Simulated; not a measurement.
## Simulated STM of 1T-MnI2, 2 layers, AB

Aim: Tersoff-Hamann images and vacuum spectra of 1T-MnI2, 2 layers, AB.

Method: plane-wave DFT, PBE-D3(BJ), built-in PAW, in the first sound run; inputs show where later runs differ.

**1. The structure**

The cell holds 6 atoms: 4 I and 2 Mn. Cell: a = 3.798 Å, b = 3.798 Å, c = 50.607 Å, α = 90.0°, β = 90.0°, γ = 120.0°. Vacuum lies along c.

**2. Relaxation**

The starting cell is a guess, so the in-plane lattice and the atoms are relaxed first, with the slab cut off from its images along the normal.

Contents of input.yaml:

```yaml
crystal:
  lattice:
    - [3.798453, 0.0, 0.0]
    - [-1.8992265, 3.2895567931, 0.0]
    - [0.0, 0.0, 50.6068765921]
  atoms:
    - { symbol: I, position: [0.6666666667, 0.3333333333, 0.4031072726] }
    - { symbol: Mn, position: [0.0, 0.0, 0.435251504], spin: 4.0 }
    - { symbol: I, position: [0.3333333333, 0.6666666667, 0.4673957353] }
    - { symbol: I, position: [0.0, 0.0, 0.5326042647] }
    - { symbol: Mn, position: [0.3333333333, 0.6666666667, 0.564748496], spin: -4.0 }
    - { symbol: I, position: [0.6666666667, 0.3333333333, 0.5968927274] }
  periodic: [true, true, false]
magnetization:
  spin_polarized: true
kpoints:
  mp_grid: { grid: [8, 8, 1] }
hamiltonian:
  xc: pbe
  dispersion: d3bj
scf:
  occupations: { method: fermi_dirac, width: 0.05 }
  convergence: { dr2_threshold: 1.0e-09 }
relax:
  f_tol: 0.015
  max_steps: 90
  cell: {}
output:
  write_potential: true
  write_density: true
  volumetric_format: npy
```

Launch:

```bash
$ dft run input.yaml --threads 4 --pin off --max-ram 6144MiB --backend cpu --events-out ev --progress --plain --runs-dir out
```

Numbers of over 12 decimals in the logs are rounded to 6 here.

What it wrote:

```text
Warning: relax.cell: scf.convergence.dr2_threshold = 1e-9 eV is looser than the 1.52939356596e-10 eV advised for a relaxation that steers and ends on the stress (1e-10 eV for each atom of the cell: 6, times the square of relax.cell.stress_2d_tol = 0.05 N/m over 19.8 Å (the atoms' height at the walk's start and 5 Å past either face), 2.524e-2 GPa, over a crystal's default 0.05). What an SCF threshold leaves in a stress goes as its square root, and in the free energy as the threshold itself, and one threshold admits the most on a small cell: [figures from the program's tests cut] Set scf.convergence.dr2_threshold to 1.52939356596e-10 eV or tighter. [rest of the remark cut]
Engine: dft, aarch64-unknown-linux-gnu
Pseudopotentials: kind: paw
Pseudopotential: I, paw, valence charge 17, recommended cutoff 420 eV (normal), I.paw
Pseudopotential: Mn, paw, valence charge 15, recommended cutoff 420 eV (normal), Mn.paw
Functional definition: PBE
  parameter kappa = 0.804
  parameter beta = 0.066725
  exchange = pbe_x(kappa = kappa, mu = beta*pi^2/3)
  correlation = pbe_c(beta = beta)
Crystal: 6 atoms, lattice volume = 632.344 Å³
Basis set: ecut = 420 eV, 12373 PW (Γ), exchange–correlation on 54×54×720 points (8 copies of the dense FFT grid, shifted against one another)
Bands: 64, of which v1, the nominal top of the filled ones, is band 49 counted from 1 (48 counted from 0)
Symmetry: 6 space group operations
Space group: P3m1 (ITA 156), of the structure as read, at distance tolerance 8.6e-5 Å
Magnetic group: BNS 164.87 (UNI 1317), of the structure as read, at distance tolerance 8.6e-5 Å
k-points: 10 of 64 (time reversal used)
Non-local potential: I, projectors of the file, l = 0: 2, l = 1: 2, l = 2: 2, l = 3: 2
Non-local potential: Mn, projectors of the file, l = 0: 3, l = 1: 2, l = 2: 3, l = 3: 1
PAW form: soft (Blöchl's): semilocal exchange-correlation on the pseudo side does not see the compensation charge
PAW one-centre angular grid: I, 590 points (default); XC on 64 Gauss nodes
PAW one-centre angular grid: Mn, 590 points (default); XC on 64 Gauss nodes
Initial density: superposition of atomic densities (neutral atoms: chi_scale 0, normalization atom)
Starting moments: Σ|m| = 8 μB on 2 of 6 sites
Starting magnetic order: antiferromagnet; an inversion exchanges its spin sublattices: spin-degenerate at every k-point
Initial wavefunctions: pseudopotential atomic-orbital guess
Functional: x = pbe(κ = 0.804, μ = 0.219515), c = pbe(β = 0.066725)
iter 1 solved again at ethr=1.50e-3 eV; its pass at ethr=3.10e-3 eV (dr2=1.47e0 eV) is discarded
SCF iter   1: F=—  HF=-37850.990879 eV  |F-HF|=—  |Δ(HF+E_count)|=         —  Δρ=1.35e-2 (↑1.35e-2 ↓1.35e-2)  dr2=1.49e0  dr2_m=7.52e-1  M=-0.000 μB ∫|m|=9.371 μB  β_m=0.30  ethr=1.50e-3  ⟨swp⟩=4.0  Hψ=10505  notcnv=0  defer=2
Mixer restart at iter 1: flushing history
preconditioner: auto → Resta (q_TF=auto, 2.000 Å⁻¹)  ε∞=2.1  [insulator: Δε(μ)=0.148 eV  Ē_g=9.117 eV  σ=0.050 eV  W_gap=0.63  n_scr=86 (ndim 8)  ℏωp=9.6 eV  f_vac=0.728  D(μ)=2.74/eV (n_scr^D=14)  ε∞_Penn≈2.1  vacuum switching on, ρ_ref=6.0e-3 e/Å³]
spin=Collinear: Resta preconditioning applied to the charge; magnetization (m = ρ↑ − ρ↓) channel mixes plain (no charge-response kernel on spin).
SCF iter   2: F=—  HF=-37851.861482 eV  |F-HF|=—  |Δ(HF+E_count)|=   8.71e-1  Δρ=8.48e-3 (↑8.43e-3 ↓8.48e-3)  dr2=1.91e-1  dr2_m=3.64e-1  M=-0.001 μB ∫|m|=9.541 μB  β_m=0.45  ethr=1.50e-3  ⟨swp⟩=4.7  Hψ=2682  notcnv=0  defer=34
preconditioner: auto → LDOS  [metal: Δε(μ)=0.020 eV  Ē_g=9.131 eV  σ=0.050 eV  W_gap=0.10  n_scr=86 (ndim 8)  ℏωp=9.6 eV  f_vac=0.729  D(μ)=2.70/eV (n_scr^D=14)]
spin=Collinear: LDOS preconditioning applied to the charge; magnetization (m = ρ↑ − ρ↓) channel mixes plain (no charge-response kernel on spin).
SCF iter   3: F=—  HF=-37852.720691 eV  |F-HF|=—  |Δ(HF+E_count)|=         —  Δρ=5.07e-3 (↑5.07e-3 ↓5.03e-3)  dr2=1.63e-1  dr2_m=1.22e-1  M=-0.000 μB ∫|m|=9.883 μB  β_m=0.45  ethr=1.95e-4  ⟨swp⟩=4.9  Hψ=3198  notcnv=0  defer=139
SCF iter   4: F=—  HF=-37852.679015 eV  |F-HF|=—  |Δ(HF+E_count)|=         —  Δρ=2.56e-3 (↑2.55e-3 ↓2.56e-3)  dr2=1.22e-2  dr2_m=3.35e-2  M=-0.000 μB ∫|m|=9.833 μB  β_m=0.45  ethr=1.67e-4  ⟨swp⟩=3.4  Hψ=2014  notcnv=0  defer=144
SCF iter   5: F=—  HF=-37852.718817 eV  |F-HF|=—  |Δ(HF+E_count)|=   3.98e-2  Δρ=1.02e-3 (↑1.02e-3 ↓1.01e-3)  dr2=3.25e-3  dr2_m=4.88e-3  M=-0.000 μB ∫|m|=9.854 μB  β_m=0.66  ethr=1.24e-5  ⟨swp⟩=3.2  Hψ=2393  notcnv=0  defer=138
SCF iter   6: F=—  HF=-37852.726230 eV  |F-HF|=—  |Δ(HF+E_count)|=   7.41e-3  Δρ=2.54e-4 (↑2.19e-4 ↓2.54e-4)  dr2=1.55e-4  dr2_m=2.53e-4  M=-0.000 μB ∫|m|=9.869 μB  β_m=0.77  ethr=3.31e-6  ⟨swp⟩=3.0  Hψ=2813  notcnv=0  defer=138
SCF iter   7: F=—  HF=-37852.726396 eV  |F-HF|=—  |Δ(HF+E_count)|=   1.66e-4  Δρ=7.66e-5 (↑5.54e-5 ↓7.66e-5)  dr2=2.64e-4  dr2_m=5.05e-6  M=0.000 μB ∫|m|=9.872 μB  β_m=0.60  ethr=1.59e-7  ⟨swp⟩=3.9  Hψ=2945  notcnv=0  defer=138
SCF iter   8: F=—  HF=-37852.726339 eV  |F-HF|=—  |Δ(HF+E_count)|=   5.73e-5  Δρ=2.19e-5 (↑1.87e-5 ↓2.19e-5)  dr2=2.83e-6  dr2_m=1.47e-6  M=-0.000 μB ∫|m|=9.873 μB  β_m=0.67  ethr=1.59e-7  ⟨swp⟩=3.0  Hψ=2346  notcnv=0  defer=138
SCF iter   9: F=—  HF=-37852.726376 eV  |F-HF|=—  |Δ(HF+E_count)|=   3.69e-5  Δρ=1.47e-5 (↑9.08e-6 ↓1.47e-5)  dr2=1.09e-6  dr2_m=6.56e-7  M=0.000 μB ∫|m|=9.873 μB  β_m=0.62  ethr=2.89e-9  ⟨swp⟩=3.6  Hψ=2824  notcnv=0  defer=138
SCF iter  10: F=—  HF=-37852.726376 eV  |F-HF|=—  |Δ(HF+E_count)|=   8.10e-7  Δρ=6.92e-6 (↑6.71e-6 ↓6.92e-6)  dr2=2.23e-7  dr2_m=2.32e-7  M=-0.000 μB ∫|m|=9.873 μB  β_m=0.58  ethr=1.12e-9  ⟨swp⟩=3.2  Hψ=2455  notcnv=0  defer=138
SCF iter  11: F=—  HF=-37852.726377 eV  |F-HF|=—  |Δ(HF+E_count)|=   7.83e-8  Δρ=2.78e-6 (↑2.70e-6 ↓2.78e-6)  dr2=1.50e-8  dr2_m=3.76e-8  M=0.000 μB ∫|m|=9.873 μB  β_m=0.71  ethr=2.28e-10  ⟨swp⟩=3.6  Hψ=2675  notcnv=0  defer=138
SCF iter  12: F=—  HF=-37852.726377 eV  |F-HF|=—  |Δ(HF+E_count)|=   2.50e-8  Δρ=4.60e-7 (↑4.40e-7 ↓4.60e-7)  dr2=3.97e-9  dr2_m=4.39e-10  M=-0.000 μB ∫|m|=9.873 μB  β_m=0.66  ethr=1.54e-11  ⟨swp⟩=3.4  Hψ=2648  notcnv=0  defer=138
SCF iter  13: F=-37852.726377 eV  HF=-37852.726377 eV  |F-HF|=2.68e-9  |Δ(HF+E_count)|=  2.47e-10  Δρ=1.33e-7 (↑1.33e-7 ↓1.31e-7)  dr2=2.44e-10  dr2_m=6.10e-11  M=-0.000 μB ∫|m|=9.873 μB  ethr=1.02e-12  ⟨swp⟩=9.3  Hψ=8860  notcnv=0
[...]
preconditioner: auto → Resta (q_TF=auto, 1.953 Å⁻¹)  ε∞=2.0  [insulator: Δε(μ)=1.007 eV  Ē_g=8.779 eV  σ=0.050 eV  W_gap=1.00  n_scr=108 (ndim 8)  ℏωp=8.9 eV  f_vac=0.727  D(μ)=0.00/eV (n_scr^D=0)  ε∞_Penn≈2.0  vacuum switching on, ρ_ref=5.6e-3 e/Å³]
spin=Collinear: Resta preconditioning applied to the charge; magnetization (m = ρ↑ − ρ↓) channel mixes plain (no charge-response kernel on spin).
SCF iter   2: F=—  HF=-37853.690925 eV  |F-HF|=—  |Δ(HF+E_count)|=   3.37e-3  Δρ=1.24e-5 (↑1.24e-5 ↓1.24e-5)  dr2=2.18e-7  dr2_m=1.17e-9  M=-0.000 μB ∫|m|=9.964 μB  β_m=0.56  ethr=8.66e-10  ⟨swp⟩=5.5  Hψ=4115  notcnv=0  defer=2
SCF iter   3: F=—  HF=-37853.691569 eV  |F-HF|=—  |Δ(HF+E_count)|=   6.44e-4  Δρ=6.00e-6 (↑6.00e-6 ↓5.96e-6)  dr2=4.55e-8  dr2_m=4.79e-9  M=0.000 μB ∫|m|=9.964 μB  β_m=0.62  ethr=2.22e-10  ⟨swp⟩=3.0  Hψ=2648  notcnv=0  defer=2
SCF iter   4: F=—  HF=-37853.691913 eV  |F-HF|=—  |Δ(HF+E_count)|=   3.43e-4  Δρ=9.02e-7 (↑8.99e-7 ↓9.02e-7)  dr2=2.22e-9  dr2_m=3.45e-11  M=0.000 μB ∫|m|=9.964 μB  β_m=0.62  ethr=4.65e-11  ⟨swp⟩=3.9  Hψ=2740  notcnv=0  defer=8
iter 5 met the thresholds in force, and the SCF goes on: an eigenvalue changes by 8.20 meV, over its tolerance of 0.06 meV (output.eigenvalues, Limitations)
SCF iter   5: F=-37853.691937 eV  HF=-37853.691937 eV  |F-HF|=1.10e-7  |Δ(HF+E_count)|=   2.41e-5  Δρ=1.37e-7 (↑1.11e-7 ↓1.37e-7)  dr2=9.94e-10  dr2_m=1.78e-11  M=-0.000 μB ∫|m|=9.964 μB  β_m=0.62  ethr=1.02e-12  ⟨swp⟩=48.0  Hψ=12152  notcnv=0
iter 6 met the thresholds in force, and the SCF goes on: an eigenvalue changes by 1.84 meV, over its tolerance of 0.05 meV (output.eigenvalues, Limitations)
SCF iter   6: F=-37853.691937 eV  HF=-37853.691937 eV  |F-HF|=1.03e-8  |Δ(HF+E_count)|=   9.92e-8  Δρ=9.25e-8 (↑8.48e-8 ↓9.25e-8)  dr2=3.62e-10  dr2_m=8.62e-12  M=0.000 μB ∫|m|=9.964 μB  β_m=1.00  ethr=1.01e-12  ⟨swp⟩=14.7  Hψ=6829  notcnv=0
Mixer restart at iter 6: flushing history
SCF iter   7: F=-37853.691937 eV  HF=-37853.691937 eV  |F-HF|=2.36e-9  |Δ(HF+E_count)|=   1.12e-8  Δρ=1.18e-7 (↑1.18e-7 ↓1.18e-7)  dr2=1.79e-9  dr2_m=9.70e-12  M=-0.000 μB ∫|m|=9.964 μB  β_m=1.00  ethr=1.00e-12  ⟨swp⟩=2.0  Hψ=1615  notcnv=0  κ⁻¹=1.0e0(r=1)
iter 8 met the thresholds in force, and the SCF goes on: an eigenvalue changes by 0.08 meV, over its tolerance of 0.05 meV (output.eigenvalues, Limitations)
SCF iter   8: F=-37853.691937 eV  HF=-37853.691937 eV  |F-HF|=1.02e-10  |Δ(HF+E_count)|=  4.37e-10  Δρ=3.76e-8 (↑3.76e-8 ↓3.35e-8)  dr2=1.27e-10  dr2_m=2.36e-12  M=0.000 μB ∫|m|=9.964 μB  β_m=1.00  ethr=1.00e-12  ⟨swp⟩=10.4  Hψ=7268  notcnv=0  κ⁻¹=1.9e-2(r=2)
SCF iter   9: F=-37853.691937 eV  HF=-37853.691937 eV  |F-HF|=4.58e-10  |Δ(HF+E_count)|=  3.20e-10  Δρ=3.13e-8 (↑2.88e-8 ↓3.13e-8)  dr2=4.05e-11  dr2_m=3.99e-13  M=-0.000 μB ∫|m|=9.964 μB  ethr=1.00e-12  ⟨swp⟩=6.3  Hψ=5805  notcnv=0
SCF 11 converged in 9 iterations: F = -37853.691937 eV  dr2 = 4.05e-11
relax step  11: F+E_penalty+E_count = -37853.69193698 eV  Δ(F+E_penalty+E_count) = -4.594e-5 eV  max|allowed force component| = 1.105e-3 eV/Å  Δτ_max = 0.0000 Å  P = +0.011 N/m  Ω = 727.631 Å³  fix = [c, alpha, beta]  reactions: c +0.000 N/m  stress off target by 1.06e-2 N/m on what of the cell is left free  SCF on the basis re-selected at this cell (its energy is not comparable with the rows above)  (9 SCF iters)
basis re-selected at this cell: Δ(F+E_penalty+E_count) = -4.594e-5 eV, ΔP = -0.000 N/m vs the last step (what re-selecting the basis moved, of the pressure what is left beyond the Pulay correction that the steps carried, after the strain that the cell walked since its last selection, with what the two solves' SCF thresholds leave and, on support functions, any second-order correction that the steps lacked; it is no m [...]
WARN: The output density's exchange-correlation potential varies sharply where the density is thin. Do not read a vacuum level from v_tot or v_xc, or from such a field of the output density. On a cell that repeats whose density bears no net charge and no dipole along the vacuum's axis use v_es (v_loc + v_h of the components); under efield.dipole_correction with no amplitude use v_es + v_field, which holds any externa [...]
SCF converged after 9 iterations
an eigenvalue changed by more than its tolerance at an iteration that met the thresholds in force, so the SCF went on 3 times, its first undamped step at iteration 6: the last check found none over its tolerance
Magnetization: -0.0000 μB (49.0000 up, 49.0000 down)
Absolute magnetization: 9.9645 μB (∫|ρ↑−ρ↓|, with the PAW one-centre terms)
Spin contamination: 5.0147 ħ² per cell (⟨S²⟩ above its minimum at these occupations)
Per-site moments (μB) at R_I (Å): [(0.107908, 1.188951), (4.427246, 1.187756), (0.105133, 1.187756), (-0.105133, 1.187756), (-4.427246, 1.187756), (-0.107908, 1.188951)]
Free energy (F): -37853.691937 eV
Harris-Foulkes:  -37853.691937 eV  (|F-HF|=4.58e-10)
Internal energy: -37853.691930 eV  (E = F + TS)
E sigma→0 (E₀):  -37853.691933 eV
Entropy (-TS):   -0.000007 eV (-0.001 meV/atom)
Fermi energy:    -4.818378 eV
--- Per-component energies (eV) ---
  E_band       = -3386.141702
  E_kinetic    = 1352.786868
  E_local      = -521576.497461  (includes V_loc(G=0)·N_el)
  E_nonlocal   = 144.742124
  E_hartree    = 259888.661614
  E_xc         = -732.355396
  E_vxc        = -795.598073  (∫ρ·V_xc dr)
  E_paw        = -21881.642185  (= ΣΔE_a)
  E_vpaw       = -2288.897851  (= ΣTr[D̂ρ^β])
  E_aug_tail   = -0.000023  (compensation charges beyond the density's cutoff)
  E_ewald      = 244952.449022
  E_disp       = -1.836492  (pairwise vdW)
  E_smearing   = -0.000007  (= −TS)
  E_closure    = -0.000000  (closes the sum)
  Σ components = -37853.691937   (vs F -37853.691937, Δ=0.00e0)
--- Forces (eV/Å), atoms counted from 1 ---
  atom   1  I     -0.00000000     0.00000000     0.00110478
  atom   2  Mn    -0.00000000     0.00000000     0.00005600
  atom   3  I      0.00000000    -0.00000000    -0.00050073
  atom   4  I     -0.00000000     0.00000000     0.00050003
  atom   5  Mn     0.00000000    -0.00000000    -0.00005504
  atom   6  I      0.00000000    -0.00000000    -0.00110516
  max |Σ_I F_I| component: 1.13e-7 eV/Å
--- 2D stress c σ (N/m, compression-positive) ---
        0.010570      -0.000000       0.000000
       -0.000000       0.010570      -0.000000
        0.000000      -0.000000       0.000000
  P = ½ c Tr σ = 0.0106 N/m
--- Band table (eV; the first three rows and the last of 20) ---
  k-point 0 ↑: bands = [... 45 lower, -6.1796, -6.1796, -5.3110, -5.3110, -3.9810, -3.9810, -3.8626, -2.9241, ... 11 higher]
  k-point 1 ↑: bands = [... 45 lower, -6.4683, -6.3679, -5.7783, -5.3867, -4.0022, -3.8372, -3.7018, -3.1705, ... 11 higher]
  k-point 2 ↑: bands = [... 45 lower, -6.8363, -6.7435, -6.0302, -5.4892, -4.1261, -3.6401, -3.5269, -3.2128, ... 11 higher]
  k-point 9 ↓: bands = [... 45 lower, -7.4348, -7.3677, -6.0768, -5.8750, -3.8067, -3.5850, -3.5645, -3.1683, ... 11 higher]
  the weakly bound empty levels are not read free of the cell's end (no_gap_told)
--- Relaxed structure (9 steps of the walk, 9 accepted, 2 SCFs on fresh bases) ---
  F+E_penalty+E_count = -37853.69193698 eV   max|allowed force component| = 1.105e-3 eV/Å   (the final SCF, on the basis selected at the relaxed cell)
  cell:  # Å, volume = 727.6310 Å³
    - [4.074605, 0, 0]
    - [-2.037302, 3.528711, 0]
    - [0, 0, 50.6068765921]
  atoms:
    - { symbol: I, position: [0.666667, 0.333333, 0.400362] }
    - { symbol: Mn, position: [-5.639261315443082e-19, -1.1278522630886155e-18, 0.433270] }
    - { symbol: I, position: [0.333333, 0.666667, 0.466080] }
    - { symbol: I, position: [3.74585637567744e-19, 7.491712751354871e-19, 0.533920] }
    - { symbol: Mn, position: [0.333333, 0.666667, 0.566730] }
    - { symbol: I, position: [0.666667, 0.333333, 0.599638] }
```

Elapsed: 10 min, on 4 threads of Arm Neoverse N1, shared host; peak memory 1.9 GiB.

Relaxation path:

| step | energy less that of the first step (eV) | largest force component (eV/Å) | volume (Å³) |
| --- | --- | --- | --- |
| 1 | 0.0000 | 2.8736 | 632.34 |
| 2 | -0.6184 | 0.8834 | 663.60 |
| 3 | -0.9332 | 0.1091 | 702.49 |
| 4 | -0.9531 | 0.0907 | 720.03 |
| 5 | -0.9587 | 0.0576 | 722.33 |
| 6 | -0.9598 | 0.0400 | 724.49 |
| 7 | -0.9602 | 0.0186 | 726.23 |
| 8 | -0.9603 | 0.0022 | 726.79 |
| 9* | -0.9655 | 0.0022 | 726.79 |
| 10 | -0.9655 | 0.0011 | 727.63 |
| 11* | -0.9656 | 0.0011 | 727.63 |

Relaxation steps marked * repeat the geometry before them on a plane-wave basis chosen anew for their cell, so energy and pressure can jump there.

The run keeps the 6 symmetry operations that it works with, so distortions that break them were not tested.

| cell as run | before | after | change |
| --- | --- | --- | --- |
| a (Å) | 3.798 | 4.075 | +7.3 % |
| b (Å) | 3.798 | 4.075 | +7.3 % |

The atoms that moved most (Å, along periodic axes as changes of fractional coordinates times the final cell, across vacuum about the mean position):

| atom | dx | dy | dz | length |
| --- | --- | --- | --- | --- |
| I1 | 0.000 | 0.000 | -0.139 | 0.139 |
| I6 | 0.000 | 0.000 | 0.139 | 0.139 |
| Mn5 | 0.000 | 0.000 | 0.100 | 0.100 |
| Mn2 | 0.000 | 0.000 | -0.100 | 0.100 |
| I3 | 0.000 | 0.000 | -0.067 | 0.067 |
| I4 | 0.000 | 0.000 | 0.067 | 0.067 |

The relaxed structure:

```cif
data_structure
_symmetry_space_group_name_H-M 'P 1'
_symmetry_Int_Tables_number 1
_cell_length_a 4.0746
_cell_length_b 4.0746
_cell_length_c 50.6069
_cell_angle_alpha 90.000
_cell_angle_beta 90.000
_cell_angle_gamma 120.000
_cell_volume 727.63
loop_
_atom_site_label
_atom_site_type_symbol
_atom_site_fract_x
_atom_site_fract_y
_atom_site_fract_z
_atom_site_occupancy
I1 I 0.66667 0.33333 0.40036 1
Mn2 Mn 0.00000 0.00000 0.43327 1
I3 I 0.33333 0.66667 0.46608 1
I4 I 0.00000 0.00000 0.53392 1
Mn5 Mn 0.33333 0.66667 0.56673 1
I6 I 0.66667 0.33333 0.59964 1
```

This step gave:

- site moments: 0.1079, 4.427, 0.1051, -0.1051, -4.427, -0.1079 μB

Site moment by atom:

| atom | site moment (μB) |
| --- | --- |
| I1 | 0.11 |
| Mn2 | 4.43 |
| I3 | 0.11 |
| I4 | -0.11 |
| Mn5 | -4.43 |
| I6 | -0.11 |

The lattice constant a goes from 3.798 to 4.075 Å.

(Part 1 of 4 ends here.)

[Logs are printed without paths, hosts, clocks, repeated set-up lines and the standing remarks that a program may print on its own settings, such as how far it seeks lower states.]

[Hosts, paths, dates, database ids (printed as entryN), source tags and the programs' standing remarks are cut or masked in the printed files.]
